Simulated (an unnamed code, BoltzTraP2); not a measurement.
# Ag3SeCl (invented, antiperovskite type): deformation potentials from strained cells

Aim: how do the band edges of Ag3SeCl (invented, antiperovskite type) move and split under small strains? The cell was relaxed beforehand at this level; its volume lies 51.2 % under that of the starting entry.

Method: DFT PBEsol, scalar-relativistic, plane waves, PAW, in the unnamed code.

### 1. Starting point

The structure is cubic, space group Pm-3m (No. 221). The conventional cell has a = 4.930 Å, b = 4.930 Å, c = 4.930 Å, α = 90.00°, β = 90.00°, γ = 90.00°. Nearest to Cl lie 12 Ag at 3.49 Å. Nearest to Se lie 6 Ag at 2.46 Å. Ag has 2 Se at 2.46 Å nearest. Farther neighbours and most contacts between anions are not listed.

### 2. Tighter thresholds

The runs that follow take small differences, which need a base closer to rest than an ordinary relaxation gives.

Contents of input.yaml:

```yaml
crystal:
  lattice:
    - [4.9296211246, 0.0, 0.0]
    - [0.0, 4.9296211246, 0.0]
    - [0.0, 0.0, 4.9296211246]
  atoms:
    - { symbol: Cl, position: [0.0, 0.0, 0.0] }
    - { symbol: Se, position: [0.5, 0.5, 0.5] }
    - { symbol: Ag, position: [0.5, 0.5, 0.0] }
    - { symbol: Ag, position: [0.5, 0.0, 0.5] }
    - { symbol: Ag, position: [0.0, 0.5, 0.5] }
kpoints:
  mp_grid: { grid: [6, 6, 6] }
hamiltonian:
  xc: pbesol
scf:
  occupations: { method: fixed }
output:
  forces: true
  stress: true
  eigenvalues: true
relax:
  adjacent_minimum: "off"
  f_tol: 0.001
  max_steps: 60
  cell: { stress_tol: 0.01 }
```

Run with:

```sh
$ dft run input.yaml --threads 4 --pin off --max-ram 9216MiB --backend cpu --events-out ev --progress --plain --runs-dir out
```

Numbers of over 12 decimals in the logs are rounded to 6 here.

The log of the run:

```text
Engine: dft, x86_64-unknown-linux-gnu
Pseudopotentials: kind: paw
Pseudopotential: Cl, paw, valence charge 7, recommended cutoff 420 eV (normal), Cl.paw
Pseudopotential: Se, paw, valence charge 16, recommended cutoff 420 eV (normal), Se.paw
Pseudopotential: Ag, paw, valence charge 19, recommended cutoff 420 eV (normal), Ag.paw
Functional definition: PBEsol
  exchange = pbesol_x
[...]
cell:  # Å, volume = 119.7013 Å³
    - [4.928329, 0, 0.0]
    - [0, 4.928329, 0]
    - [0.0, 0, 4.928329]
  atoms:
    - { symbol: Cl, position: [0, 0, 0] }
    - { symbol: Se, position: [0.500000, 0.500000, 0.500000] }
    - { symbol: Ag, position: [0.500000, 0.500000, 0] }
    - { symbol: Ag, position: [0.500000, 0, 0.500000] }
    - { symbol: Ag, position: [0, 0.500000, 0.500000] }
[key lines of the parts left out:]
SCF converged after 6 iterations
Free energy (F): -29051.566616 eV
Fermi energy:    8.011212 eV
P = ⅓ Tr σ = -0.0090 GPa (-0.090 kbar)
```

Run time: 8.2 s. Hardware: 4 threads of Intel Xeon Platinum 8488C (Sapphire Rapids), shared host; peak memory 0.53 GiB.

Little changed from the start: no atom moved by 0.005 Å and no cell edge by 0.1 %.

This step gave:

| Item | Value |
| --- | --- |
| free energy | -29051.5666 eV |
| pressure | -0.008983 GPa |
| energy per atom | -5810.3133 eV |
| volume per atom | 23.94 Å³ |
| VBM k | 0, -0.5, -0.5 |
| CBM k | 0, 0, 0 |
| gap on the ground-state mesh | 1.072 eV |
| direct gap on the ground-state mesh | 1.854 eV |

### 3. Effective masses

Central differences along 13 directions give the curvature at each extremum. Two step lengths are used, which the caption names.

Contents of input.yaml:

```yaml
crystal:
  lattice:
    - [4.9283287284, 0.0, 0.0]
    - [0.0, 4.9283287284, 0.0]
    - [0.0, 0.0, 4.9283287284]
  atoms:
    - { symbol: Cl, position: [0.0, 0.0, 0.0] }
    - { symbol: Se, position: [0.5, 0.5, 0.5] }
    - { symbol: Ag, position: [0.5, 0.5, 0.0] }
    - { symbol: Ag, position: [0.5, 0.0, 0.5] }
    - { symbol: Ag, position: [0.0, 0.5, 0.5] }
kpoints:
  mp_grid: { grid: [6, 6, 6] }
hamiltonian:
  xc: pbesol
scf:
  occupations: { method: gaussian, width: 0.01 }
  n_extra_bands: 11
output:
  eigenvalues: true
  eigenstates:
    kpoints:
      - [0.0, 0.0, 0.0]
      - [0.006274943, 0.0, 0.0]
      - [0.0, 0.006274943, 0.0]
      - [0.0, 0.0, 0.006274943]
      - [0.004437055, 0.004437055, 0.0]
      - [0.004437055, -0.004437055, 0.0]
      - [0.004437055, 0.0, 0.004437055]
      - [0.004437055, 0.0, -0.004437055]
      [... 151 more points cut here ...]
checkpoint:
  read: start.run
  write: ck
  compress: false
  write_wavefunctions: false
  write_every: 100000
```

The log of the run:

```text
Warning: checkpoint.read: basis.xc_grid differs: saved 2, current 1 (points along each axis for each point of the dense box; where the key is left out runs that use forces, runs that use the stress, dielectric runs by a finite field, finite-displacement phonons, runs of phonons.displacement_patterns under a GGA or a meta-GGA, phonons by method: dfpt, dielectric runs by the response, runs on support functions, runs on [...]
[...]
--- Band table (eV; the first three rows and the last of 20) ---
  k-point 0: bands = [... 36 lower, 5.6087, 6.7681, 6.7681, 6.7681, 9.0832, 10.7880, 10.7880, 15.8835, ... 7 higher]
  k-point 1: bands = [... 36 lower, 5.7059, 6.7285, 6.8350, 6.8350, 9.6257, 10.8656, 11.2169, 15.5091, ... 7 higher]
  k-point 2: bands = [... 36 lower, 6.1656, 6.6945, 6.9386, 6.9386, 10.3193, 11.0618, 12.5518, 14.3129, ... 7 higher]
  k-point 19: bands = [... 36 lower, 6.0511, 7.5291, 7.5291, 7.5291, 12.0528, 12.0528, 12.0528, 14.8921, ... 7 higher]
[key lines of the parts left out:]
SCF converged after 3 iterations
Free energy (F): -29051.566611 eV
Fermi energy:    8.547306 eV
```

Wall time 14 s (4 threads); peak memory 0.73 GiB.

Numbers from this step:

- gap: 1.072 eV
- least direct gap at the extrema: 1.854 eV

Principal masses from central differences at 0.008 and 0.03 1/Å; none where several bands meet, where no mass tensor could be fitted or where the gap at the point is too small for a parabola. Band extrema:

| band | point | k1 | k2 | k3 | valleys in the zone | degeneracy | E - E_VBM (eV) | direct gap there (eV) | m1 (m_e) | m2 (m_e) | m3 (m_e) | DOS mass of one valley (m_e) | conductivity mass (m_e) | non-parabolicity (1/eV) |
| --- | --- | --- | --- | --- | --- | --- | --- | --- | --- | --- | --- | --- | --- | --- |
| conduction | Γ | 0 | 0 | 0 | 1 | 1 | 1.072 | 2.315 | 0.253 | 0.253 | 0.253 | 0.253 | 0.253 | - |
| conduction | M | 0 | -0.5 | -0.5 | 3 | 1 | 1.854 | 1.854 | 0.18 | 0.74 | 0.74 | 0.461 | 0.363 | - |
| valence | M | 0 | -0.5 | -0.5 | 3 | 2 | 0 | 1.854 | - | - | - | - | - | - |

The refined gap is 1.072 eV, within a few meV of the value on the ground-state mesh.

### 4. Strained cell: uniform, +0.5 %

Uniform scaling of the cell gives the volume potentials and the stiffness against it.

The cell differs from the one that the last finished run ended in (a 4.928 → 4.953 Å, b 4.928 → 4.953 Å, c 4.928 → 4.953 Å).

Contents of input.yaml:

```yaml
crystal:
  lattice:
    - [4.9529703721, 0.0, 0.0]
    - [0.0, 4.9529703721, 0.0]
    - [0.0, 0.0, 4.9529703721]
  atoms:
    - { symbol: Cl, position: [0.0, 0.0, 0.0] }
    - { symbol: Se, position: [0.5, 0.5, 0.5] }
    - { symbol: Ag, position: [0.5, 0.5, 0.0] }
    - { symbol: Ag, position: [0.5, 0.0, 0.5] }
    - { symbol: Ag, position: [0.0, 0.5, 0.5] }
kpoints:
  mp_grid: { grid: [4, 4, 4] }
hamiltonian:
  xc: pbesol
scf:
  occupations: { method: gaussian, width: 0.01 }
  n_extra_bands: 8
output:
  forces: true
  stress: true
  eigenvalues: true
  eigenstates:
    kpoints: [[0.0, 0.0, 0.0], [0.0, 0.5, 0.5], [0.5, 0.0, 0.5], [0.5, 0.5, 0.0]]
  write_potential: true
  volumetric_format: npy
```

The log of the run:

```text
[...]
Crystal: 5 atoms, lattice volume = 121.506 Å³
Basis set: ecut = 420 eV, 2373 PW (Γ), exchange–correlation on 72×72×72 points (8 copies of the dense FFT grid, shifted against one another)
Bands: 48, of which v1, the nominal top of the filled ones, is band 40 counted from 1 (39 counted from 0)
Symmetry: 48 space group operations
[...]
k-points: 10 of 64
[...]
k-point 0: bands = [... 36 lower, 5.4053, 6.5825, 6.5825, 6.5825, 8.8074, 10.5472, 10.5472, 15.6083, ... 4 higher]
  k-point 1: bands = [... 36 lower, 5.7428, 6.5052, 6.7003, 6.7003, 9.7507, 10.7110, 11.5542, 14.6198, ... 4 higher]
  k-point 2: bands = [... 36 lower, 6.1860, 6.4695, 6.7683, 6.7683, 10.2950, 10.9423, 13.0368, 13.6082, ... 4 higher]
  k-point 9: bands = [... 36 lower, 5.8897, 7.3017, 7.3017, 7.3017, 11.8295, 11.8295, 11.8295, 14.5827, ... 4 higher]
[key lines of the parts left out:]
SCF converged after 8 iterations
Free energy (F): -29051.564302 eV
Fermi energy:    8.294396 eV
P = ⅓ Tr σ = -0.7402 GPa (-7.402 kbar)
```

The job ended after 2.9 s (4 threads; peak memory 0.48 GiB; 9 s of CPU time).

A gap read on the k-mesh alone can miss the band edges.

From the run's Fermi level; bands 1 to 40 are filled. Levels at the listed points:

| k1 | k2 | k3 | band 38 (eV) | band 39 (eV) | band 40 (eV) | band 41 (eV) | band 42 (eV) | band 43 (eV) |
| --- | --- | --- | --- | --- | --- | --- | --- | --- |
| 0 | 0 | 0 | -1.712 | -1.712 | -1.712 | 0.513 | 2.253 | 2.253 |
| 0 | 0.5 | 0.5 | -1.292 | -0.5131 | -0.5131 | 1.338 | 1.982 | 5.185 |
| 0.5 | 0 | 0.5 | -1.292 | -0.5131 | -0.5131 | 1.338 | 1.982 | 5.185 |
| 0.5 | 0.5 | 0 | -1.292 | -0.5131 | -0.5131 | 1.338 | 1.982 | 5.185 |

The pressure is -0.74 GPa.

### 5. Strained cell: uniform, -0.5 %

The opposite sign, so that central differences cancel the even orders.

The cell differs from the one that the last finished run ended in (a 4.953 → 4.904 Å, b 4.953 → 4.904 Å, c 4.953 → 4.904 Å).

input.yaml: that of step 4 with these lines changed.

```diff
@@ -2,5 +2,5 @@
   lattice:
-    - [4.9529703721, 0.0, 0.0]
-    - [0.0, 4.9529703721, 0.0]
-    - [0.0, 0.0, 4.9529703721]
+    - [4.9036870848, 0.0, 0.0]
+    - [0.0, 4.9036870848, 0.0]
+    - [0.0, 0.0, 4.9036870848]
   atoms:
```

The log of the run:

```text
[...]
Crystal: 5 atoms, lattice volume = 117.915 Å³
Basis set: ecut = 420 eV, 2325 PW (Γ), exchange–correlation on 72×72×72 points (8 copies of the dense FFT grid, shifted against one another)
Bands: 48, of which v1, the nominal top of the filled ones, is band 40 counted from 1 (39 counted from 0)
Symmetry: 48 space group operations
[...]
k-points: 10 of 64
[...]
k-point 0: bands = [... 36 lower, 5.8165, 6.9565, 6.9565, 6.9565, 9.3671, 11.0343, 11.0343, 16.1647, ... 4 higher]
  k-point 1: bands = [... 36 lower, 6.1469, 6.9150, 7.0885, 7.0885, 10.3016, 11.2051, 12.0749, 15.0884, ... 4 higher]
  k-point 2: bands = [... 36 lower, 6.6075, 6.8981, 7.1640, 7.1640, 10.8401, 11.4512, 13.6039, 14.0416, ... 4 higher]
  k-point 9: bands = [... 36 lower, 6.2146, 7.7617, 7.7617, 7.7617, 12.2811, 12.2811, 12.2811, 15.2081, ... 4 higher]
[key lines of the parts left out:]
SCF converged after 8 iterations
Free energy (F): -29051.564134 eV
Fermi energy:    8.806578 eV
P = ⅓ Tr σ = 0.8088 GPa (8.088 kbar)
```

Elapsed: 2.6 s, on 4 threads; peak memory 0.48 GiB.

From the run's Fermi level; bands 1 to 40 are filled. Levels at the listed points:

| k1 | k2 | k3 | band 38 (eV) | band 39 (eV) | band 40 (eV) | band 41 (eV) | band 42 (eV) | band 43 (eV) |
| --- | --- | --- | --- | --- | --- | --- | --- | --- |
| 0 | 0 | 0 | -1.85 | -1.85 | -1.85 | 0.5605 | 2.228 | 2.228 |
| 0 | 0.5 | 0.5 | -1.391 | -0.5607 | -0.5607 | 1.297 | 1.85 | 5.121 |
| 0.5 | 0 | 0.5 | -1.391 | -0.5607 | -0.5607 | 1.297 | 1.85 | 5.121 |
| 0.5 | 0.5 | 0 | -1.391 | -0.5607 | -0.5607 | 1.297 | 1.85 | 5.121 |

The pressure is 0.81 GPa.

The run ends at a pressure of 0.81 GPa.

### 6. Strained cell: along z, +0.5 %

A stretch along z lowers the symmetry: it can split degenerate edges and shift valleys on the z axis against those on x and y.

The cell differs from the one that the last finished run ended in (a 4.904 → 4.928 Å, b 4.904 → 4.928 Å, c 4.904 → 4.953 Å).

input.yaml: that of step 5 with these lines changed.

```diff
@@ -2,5 +2,5 @@
   lattice:
-    - [4.9036870848, 0.0, 0.0]
-    - [0.0, 4.9036870848, 0.0]
-    - [0.0, 0.0, 4.9036870848]
+    - [4.9283287284, 0.0, 0.0]
+    - [0.0, 4.9283287284, 0.0]
+    - [0.0, 0.0, 4.9529703721]
   atoms:
```

The log of the run:

```text
[...]
Crystal: 5 atoms, lattice volume = 120.300 Å³
Basis set: ecut = 420 eV, 2341 PW (Γ), exchange–correlation on 72×72×72 points (8 copies of the dense FFT grid, shifted against one another)
Bands: 48, of which v1, the nominal top of the filled ones, is band 40 counted from 1 (39 counted from 0)
Symmetry: 16 space group operations
[...]
k-points: 18 of 64
[...]
k-point 0: bands = [... 36 lower, 5.5408, 6.7054, 6.7054, 6.7055, 8.9909, 10.6888, 10.7264, 15.7784, ... 4 higher]
  k-point 1: bands = [... 36 lower, 5.8711, 6.6423, 6.8241, 6.8241, 9.9288, 10.8897, 11.6901, 14.7786, ... 4 higher]
  k-point 2: bands = [... 36 lower, 6.3106, 6.6150, 6.8930, 6.8930, 10.4733, 11.1204, 13.1931, 13.7681, ... 4 higher]
  k-point 17: bands = [... 36 lower, 6.0002, 7.4502, 7.4502, 7.4588, 11.9494, 11.9921, 11.9921, 14.7257, ... 4 higher]
[key lines of the parts left out:]
SCF converged after 8 iterations
Free energy (F): -29051.567558 eV
Fermi energy:    8.467328 eV
P = ⅓ Tr σ = -0.2503 GPa (-2.503 kbar)
```

Wall time 3.7 s (4 threads); peak memory 0.5 GiB.

From the run's Fermi level; bands 1 to 40 are filled. Levels at the listed points:

| k1 | k2 | k3 | band 38 (eV) | band 39 (eV) | band 40 (eV) | band 41 (eV) | band 42 (eV) | band 43 (eV) |
| --- | --- | --- | --- | --- | --- | --- | --- | --- |
| 0 | 0 | 0 | -1.762 | -1.762 | -1.762 | 0.5236 | 2.221 | 2.259 |
| 0 | 0.5 | 0.5 | -1.327 | -0.5402 | -0.5237 | 1.328 | 1.944 | 5.169 |
| 0.5 | 0 | 0.5 | -1.327 | -0.5402 | -0.5237 | 1.328 | 1.944 | 5.169 |
| 0.5 | 0.5 | 0 | -1.333 | -0.5364 | -0.5364 | 1.305 | 1.915 | 5.134 |

At this level the gap is 1.05 eV on the k-mesh of the self-consistent run, which can miss the band edges.

### 7. Strained cell: along z, -0.5 %

The same strain reversed: the difference of the two runs gives the linear term.

The cell differs from the one that the last finished run ended in (c 4.953 → 4.904 Å).

input.yaml: that of step 6 with these lines changed.

```diff
@@ -4,3 +4,3 @@
     - [0.0, 4.9283287284, 0.0]
-    - [0.0, 0.0, 4.9529703721]
+    - [0.0, 0.0, 4.9036870848]
   atoms:
```

The log of the run:

```text
[...]
Crystal: 5 atoms, lattice volume = 119.103 Å³
Basis set: ecut = 420 eV, 2325 PW (Γ), exchange–correlation on 72×72×72 points (8 copies of the dense FFT grid, shifted against one another)
Bands: 48, of which v1, the nominal top of the filled ones, is band 40 counted from 1 (39 counted from 0)
Symmetry: 16 space group operations
[...]
k-points: 18 of 64
[...]
k-point 0: bands = [... 36 lower, 5.6778, 6.8300, 6.8300, 6.8302, 9.1775, 10.8507, 10.8893, 15.9703, ... 4 higher]
  k-point 1: bands = [... 36 lower, 6.0150, 6.7739, 6.9611, 6.9611, 10.1179, 11.0220, 11.9354, 14.9259, ... 4 higher]
  k-point 2: bands = [... 36 lower, 6.4793, 6.7481, 7.0357, 7.0357, 10.6564, 11.2685, 13.4419, 13.8779, ... 4 higher]
  k-point 17: bands = [... 36 lower, 6.1067, 7.6007, 7.6093, 7.6093, 12.1140, 12.1140, 12.1572, 14.9653, ... 4 higher]
[key lines of the parts left out:]
SCF converged after 8 iterations
Free energy (F): -29051.567513 eV
Fermi energy:    8.636685 eV
P = ⅓ Tr σ = 0.2659 GPa (2.659 kbar)
```

It took 4 s on 4 threads; peak memory 0.51 GiB; 13 s of CPU time.

From the run's Fermi level; bands 1 to 40 are filled. Levels at the listed points:

| k1 | k2 | k3 | band 38 (eV) | band 39 (eV) | band 40 (eV) | band 41 (eV) | band 42 (eV) | band 43 (eV) |
| --- | --- | --- | --- | --- | --- | --- | --- | --- |
| 0 | 0 | 0 | -1.807 | -1.807 | -1.806 | 0.5408 | 2.214 | 2.253 |
| 0 | 0.5 | 0.5 | -1.363 | -0.5578 | -0.5409 | 1.3 | 1.882 | 5.122 |
| 0.5 | 0 | 0.5 | -1.363 | -0.5578 | -0.5409 | 1.3 | 1.882 | 5.122 |
| 0.5 | 0.5 | 0 | -1.356 | -0.5449 | -0.5449 | 1.324 | 1.911 | 5.166 |

The run ends at a pressure of 0.27 GPa.

### 8. Strained cell: shear along [111], +0.5 %

A shear along [111] gives the trigonal potential and C44.

The cell differs from the one that the last finished run ended in (c 4.904 → 4.928 Å, α 90.0 → 89.4°, β 90.0 → 89.4°, γ 90.0 → 89.4°).

input.yaml: that of step 7 with these lines changed.

```diff
@@ -2,5 +2,5 @@
   lattice:
-    - [4.9283287284, 0.0, 0.0]
-    - [0.0, 4.9283287284, 0.0]
-    - [0.0, 0.0, 4.9036870848]
+    - [4.9283287284, 0.0246416436, 0.0246416436]
+    - [0.0246416436, 4.9283287284, 0.0246416436]
+    - [0.0246416436, 0.0246416436, 4.9283287284]
   atoms:
```

The log of the run:

```text
[...]
Crystal: 5 atoms, lattice volume = 119.692 Å³
Basis set: ecut = 420 eV, 2343 PW (Γ), exchange–correlation on 72×72×72 points (8 copies of the dense FFT grid, shifted against one another)
Bands: 48, of which v1, the nominal top of the filled ones, is band 40 counted from 1 (39 counted from 0)
Symmetry: 12 space group operations
[...]
k-points: 13 of 64
[...]
k-point 0: bands = [... 36 lower, 5.6108, 6.7609, 6.7719, 6.7719, 9.0841, 10.7904, 10.7904, 15.7389, ... 4 higher]
  k-point 1: bands = [... 36 lower, 5.9478, 6.7082, 6.8918, 6.8940, 10.0236, 10.9577, 11.8129, 14.8467, ... 4 higher]
  k-point 2: bands = [... 36 lower, 6.4037, 6.6818, 6.9556, 6.9733, 10.5647, 11.1962, 13.3176, 13.8247, ... 4 higher]
  k-point 12: bands = [... 36 lower, 6.0544, 7.4870, 7.5522, 7.5522, 11.9765, 12.0932, 12.0932, 14.8460, ... 4 higher]
[key lines of the parts left out:]
SCF converged after 8 iterations
Free energy (F): -29051.568965 eV
Fermi energy:    8.551199 eV
P = ⅓ Tr σ = 0.0014 GPa (0.014 kbar)
```

Wall time 3 s (4 threads); peak memory 0.49 GiB.

[end of part 1 of 2]

[Launcher and loader lines and one remark on files are left out of these logs.]

[Logs are printed without paths, hosts, clocks, repeated set-up lines and the standing remarks that a program may print on its own settings, such as how far it seeks lower states.]

[Hosts, paths, dates, database ids (printed as entryN), source tags and the programs' standing remarks are cut or masked in the printed files.]
